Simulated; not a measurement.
## Simulated STM of Pd(110) with every second atom of each close-packed row removed

Aim: Tersoff-Hamann images and vacuum spectra of Pd(110) with every second atom of each close-packed row removed.

Main program and level: unnamed code; plane-wave DFT, PBE-D3(BJ), built-in PAW, in the first sound run; inputs show where later runs differ.

### Step 1. The starting structure

The cell holds 9 atoms: 9 Pd. Its edges and angles: a = 3.890 Å, b = 5.501 Å, c = 22.501 Å, α = 90.0°, β = 90.0°, γ = 90.0°. Vacuum lies along c.

### Step 2. Relaxation

The structure is relaxed first, because levels and dipoles at a surface follow the positions of the outer atoms.

The input, input.yaml:

```yaml
crystal:
  lattice:
    - [3.89, 0.0, 0.0]
    - [0.0, 5.5012907576, 0.0]
    - [0.0, 0.0, 22.5012907576]
  atoms:
    - { symbol: Pd, position: [0.0, 0.0, 0.377756107] }
    - { symbol: Pd, position: [0.0, 0.5, 0.377756107] }
    - { symbol: Pd, position: [0.5, 0.25, 0.4388780535] }
    - { symbol: Pd, position: [0.5, 0.75, 0.4388780535] }
    - { symbol: Pd, position: [0.0, 0.0, 0.5] }
    - { symbol: Pd, position: [0.0, 0.5, 0.5] }
    - { symbol: Pd, position: [0.5, 0.25, 0.5611219465] }
    - { symbol: Pd, position: [0.5, 0.75, 0.5611219465] }
    - { symbol: Pd, position: [0.0, 0.0, 0.622243893] }
kpoints:
  mp_grid: { grid: [7, 5, 1] }
hamiltonian:
  xc: pbe
  dispersion: d3bj
scf:
  occupations: { method: fermi_dirac, width: 0.1 }
  convergence: { dr2_threshold: 1.0e-08 }
efield:
  axis: 3
  dipole_correction: true
  ramp_position: 0.97
  ramp_width: 0.06
relax:
  f_tol: 0.015
  max_steps: 90
  constraints: [{ sites: [0, 1, 2, 3] }]
output:
  write_potential: true
  write_density: true
  volumetric_format: npy
```

Command:

```console
> dft run input.yaml --threads 4 --pin off --max-ram 6144MiB --backend cpu --events-out ev --progress --plain --runs-dir out
```

Numbers of over 12 decimals in the logs are rounded to 6 here.

What it wrote:

```text
Engine: dft, x86_64-unknown-linux-gnu
Pseudopotentials: kind: paw
Pseudopotential: Pd, paw, valence charge 18, recommended cutoff 420 eV (normal), Pd.paw
Functional definition: PBE
  parameter kappa = 0.804
  parameter beta = 0.066725
  exchange = pbe_x(kappa = kappa, mu = beta*pi^2/3)
  correlation = pbe_c(beta = beta)
Crystal: 9 atoms, lattice volume = 481.528 Å³
Basis set: ecut = 420 eV, 9453 PW (Γ), exchange–correlation on 54×80×320 points (8 copies of the dense FFT grid, shifted against one another)
Bands: 98, of which v1, the nominal top of the filled ones, is band 81 counted from 1 (80 counted from 0)
Symmetry: 4 space group operations
Space group: Pmm2 (ITA 25), of the structure as read, at distance tolerance 7.8e-5 Å
k-points: 12 of 35
Non-local potential: Pd, projectors of the file, l = 0: 2, l = 1: 2, l = 2: 2, l = 3: 1
PAW form: soft (Blöchl's): semilocal exchange-correlation on the pseudo side does not see the compensation charge
PAW one-centre angular grid: Pd, 590 points (default); XC on 64 Gauss nodes
Initial density: superposition of atomic densities (neutral atoms: chi_scale 0, normalization atom), corrected by the library's trained network
Initial wavefunctions: pseudopotential atomic-orbital guess
Functional: x = pbe(κ = 0.804, μ = 0.219515), c = pbe(β = 0.066725)
SCF iter   1: F=—  HF=-62755.092916 eV  |F-HF|=—  |Δ(HF+E_count)|=         —  Δρ=6.13e-3  dr2=6.15e-1  ethr=1.77e-3  p=0.012 e·Å  D=4.57e-3 V/Å  ΔV_dip=-0.10 eV  dr2_dipole=1.53e-2  V_vac-E_F(+/−)=4.48/4.58 eV  ⟨swp⟩=7.6  Hψ=5047  notcnv=0  defer=34
efield: sawtooth ramp at fractional position 0.9700 (set: `efield.ramp_position`, or a place that a band, a saddle search or an elastic batch's reference lends), width 0.0600; the density the first Hamiltonian is built on has a dipole p = 0.012 e·Å; the dipole correction subtracts the counter field D = 4.57e-3 V/Å, which shifts the + side's vacuum level by -0.10 eV against the − side's; the planar-averaged density in the ramp window peaks in size at 2.6e-6 e/Å³
preconditioner: auto → LDOS  [metal: Δε(μ)=0.015 eV  Ē_g=6.242 eV  σ=0.100 eV  W_gap=0.04  n_scr=104 (ndim 8)  ℏωp=16.1 eV  f_vac=0.648  D(μ)=17.67/eV (n_scr^D=144)  β→1.0]
SCF iter   2: F=—  HF=-62755.089025 eV  |F-HF|=—  |Δ(HF+E_count)|=   3.89e-3  Δρ=4.76e-3  dr2=1.28e-1  ethr=3.80e-4  p=0.026 e·Å  D=9.78e-3 V/Å  ΔV_dip=-0.22 eV  dr2_dipole=6.39e-5  V_vac-E_F(+/−)=4.61/4.83 eV  ⟨swp⟩=3.2  Hψ=1940  notcnv=0  defer=53
SCF iter   3: F=—  HF=-62755.071471 eV  |F-HF|=—  |Δ(HF+E_count)|=   1.76e-2  Δρ=1.86e-3  dr2=6.51e-2  ethr=7.88e-5  p=0.021 e·Å  D=8.04e-3 V/Å  ΔV_dip=-0.18 eV  dr2_dipole=7.31e-4  V_vac-E_F(+/−)=4.59/4.77 eV  ⟨swp⟩=2.0  Hψ=1809  notcnv=0  defer=53
SCF iter   4: F=—  HF=-62755.068176 eV  |F-HF|=—  |Δ(HF+E_count)|=   3.29e-3  Δρ=9.16e-4  dr2=6.47e-3  ethr=4.02e-5  p=0.023 e·Å  D=8.69e-3 V/Å  ΔV_dip=-0.20 eV  dr2_dipole=4.19e-5  V_vac-E_F(+/−)=4.61/4.80 eV  ⟨swp⟩=2.0  Hψ=1406  notcnv=0  defer=53
SCF iter   5: F=—  HF=-62755.068426 eV  |F-HF|=—  |Δ(HF+E_count)|=   2.50e-4  Δρ=3.28e-4  dr2=7.23e-4  ethr=3.99e-6  p=0.024 e·Å  D=8.92e-3 V/Å  ΔV_dip=-0.20 eV  dr2_dipole=1.02e-5  V_vac-E_F(+/−)=4.61/4.81 eV  ⟨swp⟩=2.1  Hψ=1582  notcnv=0  defer=53
SCF iter   6: F=—  HF=-62755.068587 eV  |F-HF|=—  |Δ(HF+E_count)|=   1.62e-4  Δρ=1.32e-4  dr2=1.48e-4  ethr=4.46e-7  p=0.023 e·Å  D=8.77e-3 V/Å  ΔV_dip=-0.20 eV  dr2_dipole=5.95e-7  V_vac-E_F(+/−)=4.60/4.80 eV  ⟨swp⟩=2.4  Hψ=1542  notcnv=0  defer=53
SCF iter   7: F=—  HF=-62755.068594 eV  |F-HF|=—  |Δ(HF+E_count)|=   6.97e-6  Δρ=7.03e-5  dr2=4.98e-5  ethr=9.16e-8  p=0.024 e·Å  D=8.84e-3 V/Å  ΔV_dip=-0.20 eV  dr2_dipole=3.52e-7  V_vac-E_F(+/−)=4.60/4.80 eV  ⟨swp⟩=1.4  Hψ=1190  notcnv=0  defer=53
SCF iter   8: F=—  HF=-62755.068657 eV  |F-HF|=—  |Δ(HF+E_count)|=   6.31e-5  Δρ=2.50e-5  dr2=5.94e-6  ethr=3.08e-8  p=0.023 e·Å  D=8.80e-3 V/Å  ΔV_dip=-0.20 eV  dr2_dipole=6.70e-8  V_vac-E_F(+/−)=4.60/4.80 eV  ⟨swp⟩=1.4  Hψ=1138  notcnv=0  defer=53
SCF iter   9: F=—  HF=-62755.068172 eV  |F-HF|=—  |Δ(HF+E_count)|=   4.86e-4  Δρ=5.67e-6  dr2=3.33e-7  ethr=3.67e-9  p=0.023 e·Å  D=8.79e-3 V/Å  ΔV_dip=-0.20 eV  dr2_dipole=3.16e-8  V_vac-E_F(+/−)=4.60/4.80 eV  ⟨swp⟩=2.2  Hψ=1635  notcnv=0  defer=53
SCF iter  10: F=—  HF=-62755.068172 eV  |F-HF|=—  |Δ(HF+E_count)|=   2.41e-7  Δρ=2.89e-6  dr2=6.91e-8  ethr=2.05e-10  p=0.023 e·Å  D=8.80e-3 V/Å  ΔV_dip=-0.20 eV  dr2_dipole=5.23e-9  V_vac-E_F(+/−)=4.60/4.80 eV  ⟨swp⟩=2.0  Hψ=1693  notcnv=0  defer=53
SCF iter  11: F=—  HF=-62755.068172 eV  |F-HF|=—  |Δ(HF+E_count)|=   8.74e-8  Δρ=1.12e-6  dr2=1.26e-8  ethr=4.27e-11  p=0.023 e·Å  D=8.80e-3 V/Å  ΔV_dip=-0.20 eV  dr2_dipole=5.76e-10  V_vac-E_F(+/−)=4.60/4.80 eV  ⟨swp⟩=2.0  Hψ=1675  notcnv=0  defer=53
SCF iter  12: F=-62755.068172 eV  HF=-62755.068172 eV  |F-HF|=7.28e-9  |Δ(HF+E_count)|=   2.16e-8  Δρ=3.48e-7  dr2=8.65e-10  ethr=6.17e-12  p=0.023 e·Å  D=8.80e-3 V/Å  ΔV_dip=-0.20 eV  dr2_dipole=8.09e-12  V_vac-E_F(+/−)=4.60/4.80 eV  ⟨swp⟩=9.0  Hψ=7100  notcnv=0
SCF 1 converged in 12 iterations: F = -62755.068172 eV  dr2 = 8.65e-10
  greatest PAW one-centre occupation: 0.999 electrons in one spin orbital (limit 2), on the Pd atom at site 8 (counted from 0), in its partial waves of l = 0
relax step   1: F+E_penalty+E_count = -62755.06817217 eV  Δ(F+E_penalty+E_count) = +0.000e0 eV  max|allowed force component| = 7.701e-1 eV/Å  Δτ_max = 0.0000 Å  (12 SCF iters, accepted)
Initial density: handed on by an earlier stage of this run
Initial wavefunctions: those handed on with the density
iter 1 solved again at ethr=1.93e-3 eV; its pass at ethr=3.10e-3 eV (dr2=3.13e0 eV) is discarded
SCF iter   1: F=—  HF=-62755.252652 eV  |F-HF|=—  |Δ(HF+E_count)|=         —  Δρ=1.34e-2  dr2=2.95e0  ethr=1.93e-3  p=0.023 e·Å  D=8.80e-3 V/Å  ΔV_dip=-0.20 eV  dr2_dipole=5.88e-1  V_vac-E_F(+/−)=4.57/4.76 eV  ⟨swp⟩=1.0  Hψ=4110  notcnv=0  defer=56
efield: sawtooth ramp at fractional position 0.9700 (set: `efield.ramp_position`, or a place that a band, a saddle search or an elastic batch's reference lends), width 0.0600; the density the first Hamiltonian is built on has a dipole p = 0.023 e·Å; the dipole correction subtracts the counter field D = 8.80e-3 V/Å, which shifts the + side's vacuum level by -0.20 eV against the − side's; the planar-averaged density in the ramp window peaks in size at 3.2e-6 e/Å³
preconditioner: auto → LDOS  [metal: Δε(μ)=0.006 eV  Ē_g=6.355 eV  σ=0.100 eV  W_gap=0.02  n_scr=104 (ndim 8)  ℏωp=16.1 eV  f_vac=0.651  D(μ)=17.09/eV (n_scr^D=136)  β→1.0]
[...]
SCF iter   8: F=—  HF=-62755.148076 eV  |F-HF|=—  |Δ(HF+E_count)|=   4.95e-4  Δρ=5.66e-6  dr2=2.32e-7  ethr=2.06e-9  p=0.016 e·Å  D=6.07e-3 V/Å  ΔV_dip=-0.14 eV  dr2_dipole=4.56e-9  V_vac-E_F(+/−)=4.68/4.81 eV  ⟨swp⟩=1.9  Hψ=1460  notcnv=0  defer=63
SCF iter   9: F=—  HF=-62755.148077 eV  |F-HF|=—  |Δ(HF+E_count)|=   5.67e-7  Δρ=2.47e-6  dr2=4.84e-8  ethr=1.43e-10  p=0.016 e·Å  D=6.06e-3 V/Å  ΔV_dip=-0.14 eV  dr2_dipole=5.63e-10  V_vac-E_F(+/−)=4.68/4.81 eV  ⟨swp⟩=2.1  Hψ=1618  notcnv=0  defer=63
SCF iter  10: F=—  HF=-62755.148077 eV  |F-HF|=—  |Δ(HF+E_count)|=   3.96e-8  Δρ=1.36e-6  dr2=2.18e-8  ethr=2.99e-11  p=0.016 e·Å  D=6.06e-3 V/Å  ΔV_dip=-0.14 eV  dr2_dipole=1.22e-10  V_vac-E_F(+/−)=4.68/4.81 eV  ⟨swp⟩=2.2  Hψ=1517  notcnv=0  defer=63
SCF iter  11: F=-62755.148077 eV  HF=-62755.148077 eV  |F-HF|=1.83e-8  |Δ(HF+E_count)|=   1.04e-8  Δρ=7.93e-7  dr2=5.23e-9  ethr=6.17e-12  p=0.016 e·Å  D=6.06e-3 V/Å  ΔV_dip=-0.14 eV  dr2_dipole=4.90e-12  V_vac-E_F(+/−)=4.68/4.81 eV  ⟨swp⟩=8.1  Hψ=6898  notcnv=0
SCF 3 converged in 11 iterations: F = -62755.148077 eV  dr2 = 5.23e-9
relax step   3: F+E_penalty+E_count = -62755.14807665 eV  Δ(F+E_penalty+E_count) = -1.424e-2 eV  max|allowed force component| = 4.337e-2 eV/Å  Δτ_max = 0.0387 Å  (11 SCF iters, accepted)
SCF iter   1: F=—  HF=-62755.149007 eV  |F-HF|=—  |Δ(HF+E_count)|=         —  Δρ=3.89e-4  dr2=1.00e-3  ethr=1.87e-5  p=0.016 e·Å  D=6.06e-3 V/Å  ΔV_dip=-0.14 eV  dr2_dipole=7.91e-5  V_vac-E_F(+/−)=4.68/4.81 eV  ⟨swp⟩=2.0  Hψ=2125  notcnv=0  defer=63
efield: sawtooth ramp at fractional position 0.9700 (set: `efield.ramp_position`, or a place that a band, a saddle search or an elastic batch's reference lends), width 0.0600; the density the first Hamiltonian is built on has a dipole p = 0.016 e·Å; the dipole correction subtracts the counter field D = 6.06e-3 V/Å, which shifts the + side's vacuum level by -0.14 eV against the − side's; the planar-averaged density in the ramp window peaks in size at 4.1e-6 e/Å³
preconditioner: auto → LDOS  [metal: Δε(μ)=0.015 eV  Ē_g=6.374 eV  σ=0.100 eV  W_gap=0.04  n_scr=104 (ndim 8)  ℏωp=16.1 eV  f_vac=0.650  D(μ)=17.44/eV (n_scr^D=144)  β→1.0]
SCF iter   2: F=—  HF=-62755.148944 eV  |F-HF|=—  |Δ(HF+E_count)|=   6.30e-5  Δρ=2.28e-4  dr2=3.76e-4  ethr=6.18e-7  p=0.016 e·Å  D=6.19e-3 V/Å  ΔV_dip=-0.14 eV  dr2_dipole=1.56e-7  V_vac-E_F(+/−)=4.67/4.81 eV  ⟨swp⟩=2.0  Hψ=1907  notcnv=0  defer=63
SCF iter   3: F=—  HF=-62755.148866 eV  |F-HF|=—  |Δ(HF+E_count)|=   7.73e-5  Δρ=9.70e-5  dr2=1.25e-4  ethr=2.32e-7  p=0.017 e·Å  D=6.21e-3 V/Å  ΔV_dip=-0.14 eV  dr2_dipole=7.96e-6  V_vac-E_F(+/−)=4.67/4.81 eV  ⟨swp⟩=2.0  Hψ=1824  notcnv=0  defer=63
SCF iter   4: F=—  HF=-62755.148850 eV  |F-HF|=—  |Δ(HF+E_count)|=   1.60e-5  Δρ=5.73e-5  dr2=2.92e-5  ethr=7.71e-8  p=0.016 e·Å  D=6.17e-3 V/Å  ΔV_dip=-0.14 eV  dr2_dipole=8.22e-7  V_vac-E_F(+/−)=4.68/4.81 eV  ⟨swp⟩=2.0  Hψ=1553  notcnv=0  defer=63
SCF iter   5: F=—  HF=-62755.148911 eV  |F-HF|=—  |Δ(HF+E_count)|=   6.08e-5  Δρ=2.36e-5  dr2=5.95e-6  ethr=1.80e-8  p=0.016 e·Å  D=6.20e-3 V/Å  ΔV_dip=-0.14 eV  dr2_dipole=4.62e-9  V_vac-E_F(+/−)=4.67/4.81 eV  ⟨swp⟩=2.1  Hψ=1615  notcnv=0  defer=63
SCF iter   6: F=—  HF=-62755.148404 eV  |F-HF|=—  |Δ(HF+E_count)|=   5.07e-4  Δρ=8.40e-6  dr2=6.50e-7  ethr=3.67e-9  p=0.017 e·Å  D=6.21e-3 V/Å  ΔV_dip=-0.14 eV  dr2_dipole=2.15e-8  V_vac-E_F(+/−)=4.67/4.81 eV  ⟨swp⟩=1.8  Hψ=1485  notcnv=0  defer=63
SCF iter   7: F=—  HF=-62755.148404 eV  |F-HF|=—  |Δ(HF+E_count)|=   3.16e-7  Δρ=3.17e-6  dr2=1.53e-7  ethr=4.01e-10  p=0.017 e·Å  D=6.21e-3 V/Å  ΔV_dip=-0.14 eV  dr2_dipole=2.31e-8  V_vac-E_F(+/−)=4.67/4.81 eV  ⟨swp⟩=1.7  Hψ=1432  notcnv=0  defer=63
SCF iter   8: F=—  HF=-62755.148404 eV  |F-HF|=—  |Δ(HF+E_count)|=   1.10e-7  Δρ=1.33e-6  dr2=1.93e-8  ethr=9.44e-11  p=0.017 e·Å  D=6.21e-3 V/Å  ΔV_dip=-0.14 eV  dr2_dipole=1.43e-9  V_vac-E_F(+/−)=4.67/4.81 eV  ⟨swp⟩=1.2  Hψ=1120  notcnv=0  defer=63
SCF iter   9: F=-62755.148404 eV  HF=-62755.148404 eV  |F-HF|=5.54e-9  |Δ(HF+E_count)|=   2.80e-8  Δρ=4.74e-7  dr2=2.16e-9  ethr=6.17e-12  p=0.017 e·Å  D=6.21e-3 V/Å  ΔV_dip=-0.14 eV  dr2_dipole=2.38e-11  V_vac-E_F(+/−)=4.67/4.81 eV  ⟨swp⟩=8.3  Hψ=6837  notcnv=0
SCF 4 converged in 9 iterations: F = -62755.148404 eV  dr2 = 2.16e-9
relax step   4: F+E_penalty+E_count = -62755.14840442 eV  Δ(F+E_penalty+E_count) = -3.278e-4 eV  max|allowed force component| = 6.742e-3 eV/Å  Δτ_max = 0.0049 Å  (9 SCF iters, accepted)
NSCF: frozen V_eff on 12 k-points
the band table was solved once a step of the walk had ended and its energy, with any forces and stress, was formed, with the checks that follow a solve (6348 applications of the Hamiltonian). They found nothing against the state; the energy, forces and stress were not computed again (output.eigenvalues in the input reference)
SCF converged after 9 iterations
Free energy (F): -62755.148404 eV
Harris-Foulkes:  -62755.148404 eV  (|F-HF|=5.54e-9)
Internal energy: -62754.585199 eV  (E = F + TS)
E sigma→0 (E₀):  -62754.866801 eV
Entropy (-TS):   -0.563206 eV (-62.578 meV/atom)
Fermi energy:    2.001628 eV
Dipole field:    D = 0.006206 V/Å  (p = 0.016513 e·Å, saw-weighted, corrected)
Work function:   Φ+ = 4.6747 eV   Φ− = 4.8143 eV
Levels:          The Fermi level and band energies are counted from a zero that moves with the ramp; work functions are not
--- Per-component energies (eV) ---
  E_band       = -4054.624834
  E_kinetic    = 4621.319694
  E_local      = -233027.854779  (includes V_loc(G=0)·N_el)
  E_nonlocal   = 1960.389666
  E_hartree    = 113628.295184
  E_xc         = -1510.426214
  E_vxc        = -1893.665492  (∫ρ·V_xc dr)
  E_paw        = -33756.414618  (= ΣΔE_a)
  E_vpaw       = -2971.706592  (= ΣTr[D̂ρ^β])
  E_aug_tail   = 0.001938  (compensation charges beyond the density's cutoff)
  E_efield     = 0.000051  (sawtooth field / dipole correction)
  E_vefield    = 0.305349  (∫n·V_field dr)
  E_ewald      = 85333.858644
  E_disp       = -3.754766  (pairwise vdW)
  E_smearing   = -0.563206  (= −TS)
  E_closure    = -0.000000  (closes the sum)
  Σ components = -62755.148404   (vs F -62755.148404, Δ=0.00e0)
--- Forces (eV/Å), atoms counted from 1 ---
  atom   1  Pd     0.00000000     0.00000000     0.22236756
  atom   2  Pd     0.00000000     0.00000000     0.36369401
  atom   3  Pd     0.00000000     0.21218185    -0.29589646
  atom   4  Pd     0.00000000    -0.21218185    -0.29589646
  atom   5  Pd     0.00000000     0.00000000    -0.00142333
  atom   6  Pd     0.00000000     0.00000000     0.00674158
  atom   7  Pd     0.00000000    -0.00321182     0.00000832
  atom   8  Pd     0.00000000     0.00321182     0.00000832
  atom   9  Pd     0.00000000     0.00000000     0.00038600
  max |Σ_I F_I| component: 1.05e-5 eV/Å
--- Band table (eV; the first three rows and the last of 12) ---
  k-point 0: bands = [... 77 lower, 1.8017, 1.8823, 1.9412, 2.0517, 2.1629, 2.4491, 2.6077, 4.5198, ... 13 higher]
  k-point 1: bands = [... 77 lower, 1.7479, 1.8373, 1.9416, 2.0211, 2.1085, 2.3854, 2.6524, 2.8192, ... 13 higher]
  k-point 2: bands = [... 77 lower, 1.5835, 1.6697, 1.7248, 1.8713, 1.9091, 2.0240, 2.1428, 2.3873, ... 13 higher]
  k-point 11: bands = [... 77 lower, 1.4759, 1.5378, 1.5855, 1.8318, 2.0859, 2.5945, 3.2509, 3.6324, ... 13 higher]
--- Relaxed structure (4 steps of the walk, 4 accepted, 0 SCFs on fresh bases) ---
  F+E_penalty+E_count = -62755.14840442 eV   max|allowed force component| = 6.742e-3 eV/Å
  atoms:
    - { symbol: Pd, position: [0.0, 0.0, 0.377756107] }
    - { symbol: Pd, position: [0.0, 0.5, 0.377756107] }
    - { symbol: Pd, position: [0.5, 0.25, 0.438878] }
    - { symbol: Pd, position: [0.5, 0.75, 0.438878] }
    - { symbol: Pd, position: [0.0, 0.0, 0.498171] }
    - { symbol: Pd, position: [0.0, 0.5, 0.504100] }
    - { symbol: Pd, position: [0.5, 0.254564, 0.563437] }
    - { symbol: Pd, position: [0.5, 0.745436, 0.563437] }
    - { symbol: Pd, position: [0.0, 0.0, 0.616138] }
```

It took 21 s on 4 threads of AMD EPYC 9R45 (Zen 5), shared host; peak memory 1.3 GiB; 78 s of CPU time.

Step by step:

```tsv
step	energy less that of the first step (eV)	largest force component (eV/Å)
1	0.0000	0.7701
2	-0.0657	0.4467
3	-0.0799	0.0434
4	-0.0802	0.0067
```

The run keeps the 4 symmetry operations that it works with, so distortions that break them were not tested.

The atoms that moved most (Å):

```tsv
atom	dx	dy	dz	length
Pd9	0.000	0.000	-0.137	0.137
Pd6	0.000	0.000	0.092	0.092
Pd8	0.000	-0.025	0.052	0.058
Pd7	0.000	0.025	0.052	0.058
Pd5	0.000	0.000	-0.041	0.041
```

Final coordinates:

```cif
data_structure
_symmetry_space_group_name_H-M 'P 1'
_symmetry_Int_Tables_number 1
_cell_length_a 3.8900
_cell_length_b 5.5013
_cell_length_c 22.5013
_cell_angle_alpha 90.000
_cell_angle_beta 90.000
_cell_angle_gamma 90.000
_cell_volume 481.53
loop_
_atom_site_label
_atom_site_type_symbol
_atom_site_fract_x
_atom_site_fract_y
_atom_site_fract_z
_atom_site_occupancy
Pd1 Pd 0.00000 0.00000 0.37776 1
Pd2 Pd 0.00000 0.50000 0.37776 1
Pd3 Pd 0.50000 0.25000 0.43888 1
Pd4 Pd 0.50000 0.75000 0.43888 1
Pd5 Pd 0.00000 0.00000 0.49817 1
Pd6 Pd 0.00000 0.50000 0.50410 1
Pd7 Pd 0.50000 0.25456 0.56344 1
Pd8 Pd 0.50000 0.74544 0.56344 1
Pd9 Pd 0.00000 0.00000 0.61614 1
```

Numbers from this step:

```yaml
energy_at_zero_smearing: -62754.8668 eV
work_function_upper_face: 4.675 eV
work_function_lower_face: 4.814 eV
dipole_along_the_normal: 0.01651 e·Å
step_between_the_vacuum_levels: -0.1396 eV
```

The relaxation took 4 steps and lowered the energy by 0.080 eV; the largest force on the free atoms ends at 0.0067 eV/Å.

The work function of the upper face is 4.67 eV.

(Part 1 of 3 ends here.)

[Logs are printed without paths, hosts, clocks, repeated set-up lines and the standing remarks that a program may print on its own settings, such as how far it seeks lower states.]

[Hosts, paths, dates, database ids (printed as entryN), source tags and the programs' standing remarks are cut or masked in the printed files.]
